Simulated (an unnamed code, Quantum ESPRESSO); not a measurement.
# 1T-SnBr2, 1 layer: simulated STM images, part 2 of 4

What would a tunnelling microscope show on 1T-SnBr2, 1 layer at either bias?

Quantum ESPRESSO 7.5; plane-wave DFT, LDA, GBRV ultrasoft pseudopotentials; geometry and cross-check by the unnamed code with PAW datasets.

So far. Step 2 (Relaxation with the unnamed code): The relaxation lowers the energy by 1056 meV an atom.

## Step 3: Self-consistent run

Both faces are alike, so no dipole correction is needed.

Level of this step: plane-wave DFT, LDA, GBRV ultrasoft pseudopotentials (Quantum ESPRESSO 7.5).

The input, scf.in:

```
&control
  prefix = 'scf'
  outdir = './out'
  pseudo_dir = './pseudo'
  calculation = 'scf'
  tprnfor = .true.
/
&system
  ibrav = 0
  nat = 3
  ntyp = 2
  ecutwfc = 40
  ecutrho = 200
  occupations = 'smearing'
  smearing = 'gaussian'
  degauss = 0.01
/
&electrons
  conv_thr = 1e-07
  mixing_beta = 0.4
  electron_maxstep = 120
  mixing_mode = 'local-TF'
/
ATOMIC_SPECIES
  Br  79.9040  br_lda_v1.4.uspp.F.UPF
  Sn  118.7100  sn_lda_v1.4.uspp.F.UPF
CELL_PARAMETERS angstrom
  3.53435299997590 0.00000000000000 0.00000000000000
  -1.76717649998795 3.06083948392087 0.00000000000000
  0.00000000000000 0.00000000000000 19.02671871200000
ATOMIC_POSITIONS crystal
  Br  0.666666666667 0.333333333333 0.388644954613
  Sn  -0.000000000000 0.000000000000 0.500000000000
  Br  0.333333333333 0.666666666667 0.611355045387
K_POINTS automatic
  12 12 1 0 0 0
```

On the command line:

```bash
> OMP_NUM_THREADS=1 mpirun -n 4 pw.x -nk 4 -in scf.in > scf.out
```

Log:

```text
Program PWSCF v.7.5 starts
[citation notice left out]

     Parallel version (MPI & OpenMP), running on       4 processor cores
     Number of MPI processes:                 4
     Threads/MPI process:                     1

     MPI processes distributed on     1 nodes
[...]
Current dimensions of program PWSCF are:
     Max number of different atomic species (ntypx) = 10
     Max number of k-points (npk) =  40000
     Max angular momentum in pseudopotentials (lmaxx) =  4
     Message from routine setup:
     using ibrav=0 with symmetry is DISCOURAGED, use correct ibrav instead

     K-points division:     npool     =       4
     Subspace diagonalization in iterative solution of the eigenvalue problem:
     a serial algorithm will be used

     G-vector sticks info
     --------------------
     sticks:   dense  smooth     PW     G-vecs:    dense   smooth      PW
     Sum         613     499    151                66149    47611    7945

     Using Slab Decomposition

     bravais-lattice index     =            0
     lattice parameter (alat)  =       6.6790  a.u.
     unit-cell volume          =    1389.0279 (a.u.)^3
     number of atoms/cell      =            3
     number of atomic types    =            2
     number of electrons       =        28.00
     number of Kohn-Sham states=           18
     kinetic-energy cutoff     =      40.0000  Ry
     charge density cutoff     =     200.0000  Ry
     scf convergence threshold =      1.0E-07
     mixing beta               =       0.4000
     number of iterations used =            8  local-TF  mixing
     Exchange-correlation=  SLA  PZ   NOGX NOGC
                           (   1   1   0   0   0   0   0)

     celldm(1)=   6.678959  celldm(2)=   0.000000  celldm(3)=   0.000000
     celldm(4)=   0.000000  celldm(5)=   0.000000  celldm(6)=   0.000000

     crystal axes: (cart. coord. in units of alat)
               a(1) = (   1.000000   0.000000   0.000000 )
               a(2) = (  -0.500000   0.866025   0.000000 )
               a(3) = (   0.000000   0.000000   5.383367 )

     reciprocal axes: (cart. coord. in units 2 pi/alat)
               b(1) = (  1.000000  0.577350 -0.000000 )
               b(2) = (  0.000000  1.154701  0.000000 )
               b(3) = (  0.000000 -0.000000  0.185757 )

     PseudoPot. # 1 for Br read from file:
     ./pseudo/br_lda_v1.4.uspp.F.UPF
     Pseudo is Ultrasoft + core correction, Zval =  7.0
     Generated by new atomic code, or converted to UPF format
     Using radial grid of  879 points,  6 beta functions with:
                l(1) =   0
                l(2) =   0
                l(3) =   1
                l(4) =   1
                l(5) =   2
                l(6) =   2
     Q(r) pseudized with  8 coefficients,  rinner =    1.100   1.100   1.100
                                                       1.100   1.100

     PseudoPot. # 2 for Sn read from file:
     ./pseudo/sn_lda_v1.4.uspp.F.UPF
     Pseudo is Ultrasoft + core correction, Zval = 14.0
     Generated by new atomic code, or converted to UPF format
     Using radial grid of  891 points,  6 beta functions with:
                l(1) =   0
                l(2) =   0
                l(3) =   1
                l(4) =   1
                l(5) =   2
                l(6) =   2
     Q(r) pseudized with  8 coefficients,  rinner =    1.350   1.350   1.350
                                                       1.350   1.350

     atomic species   valence    mass     pseudopotential
     Br                7.00    79.90400     Br( 1.00)
     Sn               14.00   118.71000     Sn( 1.00)

     12 Sym. Ops., with inversion, found

   Cartesian axes

     site n.     atom                  positions (alat units)
         1        Br     tau(   1) = (   0.5000000   0.2886751   2.0922184  )
         2        Sn     tau(   2) = (   0.0000000   0.0000000   2.6916834  )
         3        Br     tau(   3) = (  -0.0000000   0.5773503   3.2911485  )

     number of k points=    19  Gaussian smearing, width (Ry)=  0.0100
                       cart. coord. in units 2pi/alat
        k(    1) = (   0.0000000   0.0000000   0.0000000), wk =   0.0138889
        k(    2) = (   0.0000000   0.0962250   0.0000000), wk =   0.0833333
        k(    3) = (   0.0000000   0.1924501   0.0000000), wk =   0.0833333
        k(    4) = (   0.0000000   0.2886751   0.0000000), wk =   0.0833333
        k(    5) = (   0.0000000   0.3849002   0.0000000), wk =   0.0833333
        k(    6) = (   0.0000000   0.4811252   0.0000000), wk =   0.0833333
        k(    7) = (   0.0000000  -0.5773503   0.0000000), wk =   0.0416667
        k(    8) = (   0.0833333   0.1443376   0.0000000), wk =   0.0833333
        k(    9) = (   0.0833333   0.2405626   0.0000000), wk =   0.1666667
        k(   10) = (   0.0833333   0.3367877   0.0000000), wk =   0.1666667
[...]
k(   19) = (   0.3333333   0.5773503   0.0000000), wk =   0.0277778

     Dense  grid:    66149 G-vectors     FFT dimensions: (  32,  32, 162)

     Smooth grid:    47611 G-vectors     FFT dimensions: (  27,  27, 150)

     Initial potential from superposition of free atoms

     starting charge      26.9999, renormalised to      28.0000

     negative rho (up, down):  2.162E-04 0.000E+00
     Starting wfcs are   17 randomized atomic wfcs +    1 random wfcs

     Self-consistent Calculation

     iteration #  1     ecut=    40.00 Ry     beta= 0.40
     Davidson diagonalization with overlap
     ethr =  1.00E-02,  avg # of iterations =  5.7

     negative rho (up, down):  1.160E-07 0.000E+00

     total energy              =    -252.17183980 Ry
     estimated scf accuracy    <       0.34773539 Ry

     iteration #  2     ecut=    40.00 Ry     beta= 0.40
[...]
total energy              =    -252.06829355 Ry
     estimated scf accuracy    <       0.18196026 Ry

     iteration #  3     ecut=    40.00 Ry     beta= 0.40
[...]
total energy              =    -252.10487888 Ry
     estimated scf accuracy    <       0.01017621 Ry

     iteration #  4     ecut=    40.00 Ry     beta= 0.40
[...]
total energy              =    -252.10399576 Ry
     estimated scf accuracy    <       0.00409094 Ry

     iteration #  5     ecut=    40.00 Ry     beta= 0.40
[...]
total energy              =    -252.10389883 Ry
     estimated scf accuracy    <       0.00152666 Ry

     iteration #  6     ecut=    40.00 Ry     beta= 0.40
[...]
c_bands:  1 eigenvalues not converged
[...]
total energy              =    -252.10388399 Ry
     estimated scf accuracy    <       0.00072318 Ry

     iteration #  7     ecut=    40.00 Ry     beta= 0.40
[...]
negative rho (up, down):  2.336E-04 0.000E+00

[...]
total energy              =    -252.10414765 Ry
     estimated scf accuracy    <       0.00041851 Ry

     iteration #  8     ecut=    40.00 Ry     beta= 0.40
[...]
negative rho (up, down):  5.822E-04 0.000E+00

[...]
total energy              =    -252.10360255 Ry
     estimated scf accuracy    <       0.00123640 Ry

     iteration #  9     ecut=    40.00 Ry     beta= 0.40
[...]
negative rho (up, down):  2.849E-05 0.000E+00

[...]
total energy              =    -252.10394641 Ry
     estimated scf accuracy    <       0.00009200 Ry

     iteration # 10     ecut=    40.00 Ry     beta= 0.40
[...]
negative rho (up, down):  7.097E-05 0.000E+00

[...]
total energy              =    -252.10395622 Ry
     estimated scf accuracy    <       0.00001414 Ry

     iteration # 11     ecut=    40.00 Ry     beta= 0.40
[...]
negative rho (up, down):  6.878E-05 0.000E+00

[...]
total energy              =    -252.10395840 Ry
     estimated scf accuracy    <       0.00001082 Ry

     iteration # 12     ecut=    40.00 Ry     beta= 0.40
[...]
negative rho (up, down):  3.601E-05 0.000E+00

[...]
End of self-consistent calculation

          k = 0.0000 0.0000 0.0000 (  5977 PWs)   bands (ev):

   -22.5467 -22.5467 -22.4805 -22.4313 -22.4313 -16.5643 -16.2818  -9.6938
    -5.1307  -2.0250  -1.9911  -1.9911  -1.8980  -1.8980   1.9238   4.1870
     4.1870   4.2703

          k = 0.0000 0.0962 0.0000 (  5959 PWs)   bands (ev):

   -22.5479 -22.5404 -22.4766 -22.4358 -22.4321 -16.5118 -16.2347  -9.6201
    -5.0707  -2.6133  -2.3288  -2.0939  -1.9482  -1.6906   2.2481   3.4367
     4.0832   4.4057

          k = 0.0000 0.1925 0.0000 (  5941 PWs)   bands (ev):

   -22.5522 -22.5232 -22.4652 -22.4479 -22.4344 -16.3624 -16.1028  -9.4060
    -4.9132  -3.4971  -3.1882  -2.3412  -2.0971  -1.5834   2.0836   2.8027
     3.7936   4.6556

          k = 0.0000 0.2887 0.0000 (  5932 PWs)   bands (ev):

   -22.5593 -22.4997 -22.4644 -22.4483 -22.4376 -16.1423 -15.9142  -9.0768
    -4.8089  -4.4638  -3.9374  -2.6398  -2.2959  -1.6868   0.8680   2.9278
     3.4087   4.9821

          k = 0.0000 0.3849 0.0000 (  5934 PWs)   bands (ev):

   -22.5674 -22.4801 -22.4760 -22.4407 -22.4311 -15.8984 -15.7159  -8.6915
    -5.4649  -4.9312  -4.1359  -2.9091  -2.4834  -2.0793   0.0990   2.6598
     3.0495   4.5685

          k = 0.0000 0.4811 0.0000 (  5936 PWs)   bands (ev):

   -22.5738 -22.4912 -22.4587 -22.4428 -22.4183 -15.6980 -15.5669  -8.3622
    -6.0892  -5.2090  -4.1546  -3.0920  -2.6135  -2.5086  -0.2234   2.3536
     2.8035   4.1500

[...]
the Fermi energy is    -0.9379 ev

!    total energy              =    -252.10396086 Ry
     estimated scf accuracy    <       0.00000009 Ry
     smearing contrib. (-TS)   =      -0.00000000 Ry
     internal energy E=F+TS    =    -252.10396086 Ry

     The total energy is F=E-TS. E is the sum of the following terms:
     one-electron contribution =    -833.37701709 Ry
     hartree contribution      =     424.95473224 Ry
     xc contribution           =     -94.09226287 Ry
     ewald contribution        =     250.41058686 Ry

     convergence has been achieved in  12 iterations

     negative rho (up, down):  3.601E-05 0.000E+00

     Forces acting on atoms (cartesian axes, Ry/au):

     atom    1 type  1   force =    -0.00000000   -0.00000000    0.01751951
     atom    2 type  2   force =     0.00000000    0.00000000    0.00000000
     atom    3 type  1   force =     0.00000000    0.00000000   -0.01751951

     Total force =     0.024776     Total SCF correction =     0.000276

[...]
=------------------------------------------------------------------------------=
   JOB DONE.
=------------------------------------------------------------------------------=
```

Numbers from this step:

```
free energy  : -3430.0491 eV
Fermi energy : -0.9379 eV
```

Routines nest. By routine:

```tsv
routine	calls
PWSCF	1
electrons	1
c_bands	12
cegterg	60
h_psi	422
fftw	7146
vloc_psi	422
mix_rho	12
sum_band	12
ffts	1086
newd	13
calbec	502
init_run	1
add_vuspsi	422
```

## Step 4: Electrostatic potential

The electrostatic potential (plot_num = 11) is written and averaged over planes.

The input, pot.in:

```
&inputpp
  prefix = 'scf'
  outdir = './out'
  filplot = 'pot.dat'
  plot_num = 11
/
```

On the command line:

```bash
> OMP_NUM_THREADS=1 mpirun -n 4 pp.x -in pot.in > pot.out
```

Log:

```text
[banner, memory and clock lines left out]
Program POST-PROC v.7.5 starts

          URL

     ./out/scf.save/

     IMPORTANT: XC functional enforced from input :
     Exchange-correlation= PZ
                           (   1   1   0   0   0   0   0)
     Any further DFT definition will be discarded
     Please, verify this is what you really want

     negative rho (up, down):  3.601E-05 0.000E+00

     Calling punch_plot, plot_num =  11
     Writing data to file  pot.dat
     Message from routine chdens:
     namelist plot not found or invalid, exiting
```

Read from the output:

| Property | Result |
| --- | --- |
| slope of the potential above | 3.48e-5 eV/Å |
| upper vacuum line continued to the top atoms, over the Fermi level | 5.737 eV |
| slope of the potential below | 1.12e-4 eV/Å |
| lower vacuum line continued to the bottom atoms, over the Fermi level | 5.738 eV |
| vacuum level at the upper face over a Fermi level inside the gap | 5.737 eV |
| vacuum level at the lower face over a Fermi level inside the gap | 5.737 eV |

The potential energy, planar mean oscillates, so the rows of the table below give means over windows of 0.94 Å about each position, cut where the curve ends. Its maxima inside the range that stand out by 2 % of the span (Å: eV): 7.40: 8.68, 8.34: 0.0300, 10.69: 0.0300, 11.63: 8.68. Its minima: 6.81: -0.776, 7.99: -2.04, 9.51: -14.6, 11.04: -2.04, 12.21: -0.776.

Electrostatic potential energy of an electron; zero at the Fermi level, which the smearing puts inside the gap. Potential energy, planar mean against z; means over each step:

z (Å), potential energy, planar mean (eV) and a bar from the least value:
```
     0.47        5.7 ##############################
     1.41        5.7 ##############################
     2.35        5.7 ##############################
     3.29        5.7 ##############################
     4.23        5.7 ##############################
     5.17        5.7 ##############################
     6.11        4.5 ############################
     7.05        3.6 ##########################
     7.99        0.6 ####################
     8.93       -7.1 ######
     9.87      -10.3 
    10.81       -0.8 ##################
    11.75        4.6 ############################
    12.69        3.3 ##########################
    13.63        5.6 ##############################
    14.57        5.7 ##############################
    15.51        5.7 ##############################
    16.45        5.7 ##############################
    17.39        5.7 ##############################
    18.33        5.7 ##############################
```

The vacuum is flat to 0.1 meV/Å, so its level is well defined. Inside the slab the curve depends on the local part of the pseudopotentials; only the vacuum level has a meaning of its own.

## Step 5: Non-self-consistent run on a denser mesh

An energy window needs more k-points and empty bands than the ground state, and tightly converged tails in the vacuum.

nscf.in is the input of step 3 with these lines changed:

```diff
@@ -1,7 +1,6 @@
 &control
-  prefix = 'scf'
+  prefix = 'nscf'
   outdir = './out'
   pseudo_dir = './pseudo'
-  calculation = 'scf'
-  tprnfor = .true.
+  calculation = 'nscf'
 /
@@ -16,5 +15,6 @@
   degauss = 0.01
+  nbnd = 21
 /
 &electrons
-  conv_thr = 1e-07
+  conv_thr = 1e-09
   mixing_beta = 0.4
@@ -22,2 +22,3 @@
   mixing_mode = 'local-TF'
+  diago_full_acc = .true.
 /
@@ -35,2 +36,2 @@
 K_POINTS automatic
-  12 12 1 0 0 0
+  24 24 1 0 0 0
```

On the command line:

```bash
> cp -r out/scf.save out/nscf.save
> cp out/scf.xml out/nscf.xml
> OMP_NUM_THREADS=1 mpirun -n 4 pw.x -nk 1 -in nscf.in > nscf.out
```

Log:

```text
[banner, memory and clock lines left out]
Program PWSCF v.7.5 starts
[citation notice left out]

[...]
Message from routine setup:
[...]
bravais-lattice index     =            0
     lattice parameter (alat)  =       6.6790  a.u.
     unit-cell volume          =    1389.0279 (a.u.)^3
     number of atoms/cell      =            3
     number of atomic types    =            2
     number of electrons       =        28.00
     number of Kohn-Sham states=           21
     kinetic-energy cutoff     =      40.0000  Ry
     charge density cutoff     =     200.0000  Ry
     Exchange-correlation=  SLA  PZ   NOGX NOGC
                           (   1   1   0   0   0   0   0)

[...]
PseudoPot. # 1 for Br read from file:
     ./pseudo/br_lda_v1.4.uspp.F.UPF
     Pseudo is Ultrasoft + core correction, Zval =  7.0
     Generated by new atomic code, or converted to UPF format
     Using radial grid of  879 points,  6 beta functions with:
                l(1) =   0
                l(2) =   0
                l(3) =   1
                l(4) =   1
                l(5) =   2
                l(6) =   2
     Q(r) pseudized with  8 coefficients,  rinner =    1.100   1.100   1.100
                                                       1.100   1.100

     PseudoPot. # 2 for Sn read from file:
     ./pseudo/sn_lda_v1.4.uspp.F.UPF
     Pseudo is Ultrasoft + core correction, Zval = 14.0
     Generated by new atomic code, or converted to UPF format
     Using radial grid of  891 points,  6 beta functions with:
                l(1) =   0
                l(2) =   0
                l(3) =   1
                l(4) =   1
                l(5) =   2
                l(6) =   2
     Q(r) pseudized with  8 coefficients,  rinner =    1.350   1.350   1.350
                                                       1.350   1.350

     atomic species   valence    mass     pseudopotential
     Br                7.00    79.90400     Br( 1.00)
     Sn               14.00   118.71000     Sn( 1.00)

     12 Sym. Ops., with inversion, found

[...]
number of k points=    61  Gaussian smearing, width (Ry)=  0.0100
[...]
Dense  grid:    66149 G-vectors     FFT dimensions: (  32,  32, 162)

     Smooth grid:    47611 G-vectors     FFT dimensions: (  27,  27, 150)

     The potential is recalculated from file :
     ./out/nscf.save/charge-density

     negative rho (up, down):  3.601E-05 0.000E+00
     Starting wfcs are   17 randomized atomic wfcs +    4 random wfcs

     Band Structure Calculation
     Davidson diagonalization with overlap

     ethr =  3.57E-12,  avg # of iterations = 59.7

     End of band structure calculation

          k = 0.0000 0.0000 0.0000 (  5977 PWs)   bands (ev):

   -22.5441 -22.5441 -22.4778 -22.4286 -22.4286 -16.5620 -16.2794  -9.6920
    -5.1289  -2.0229  -1.9888  -1.9888  -1.8957  -1.8957   1.9259   4.1889
     4.1889   4.2827   4.5217   5.2890   5.5226

          k = 0.0000 0.0481 0.0000 (  5969 PWs)   bands (ev):

   -22.5444 -22.5425 -22.4768 -22.4297 -22.4288 -16.5487 -16.2675  -9.6735
    -5.1136  -2.2699  -2.0162  -2.0154  -1.9077  -1.8146   2.0185   3.9515
     4.1627   4.3371   4.5389   5.3300   5.6290

[...]
the Fermi energy is    -0.9006 ev
     (compare with:    -0.9379 eV, computed in scf)

[...]
```

Read from the output:

| Quantity | Value |
| --- | --- |
| Fermi energy | -0.9006 eV |

Routines nest. By routine:

```tsv
routine	calls
PWSCF	1
electrons	1
c_bands	1
cegterg	207
h_psi	3907
vloc_psi	3907
fftw	84602
h_psi:calbec	3907
cdiaghg	3700
calbec	3907
add_vuspsi	3907
s_psi	3907
init_run	1
g_psi	3639
```

(Continued in part 3 of 4.)

[Logs are printed without paths, hosts, clocks, repeated set-up lines and the standing remarks that a program may print on its own settings, such as how far it seeks lower states.]

[Hosts, paths, dates, database ids (printed as entryN), source tags and the programs' standing remarks are cut or masked in the printed files.]

[Maps of the electrostatic potential energy from the unnamed code leave out the sawtooth potential of an applied field or a dipole correction, so their vacuum need not be flat; planar profiles and work functions include it.]
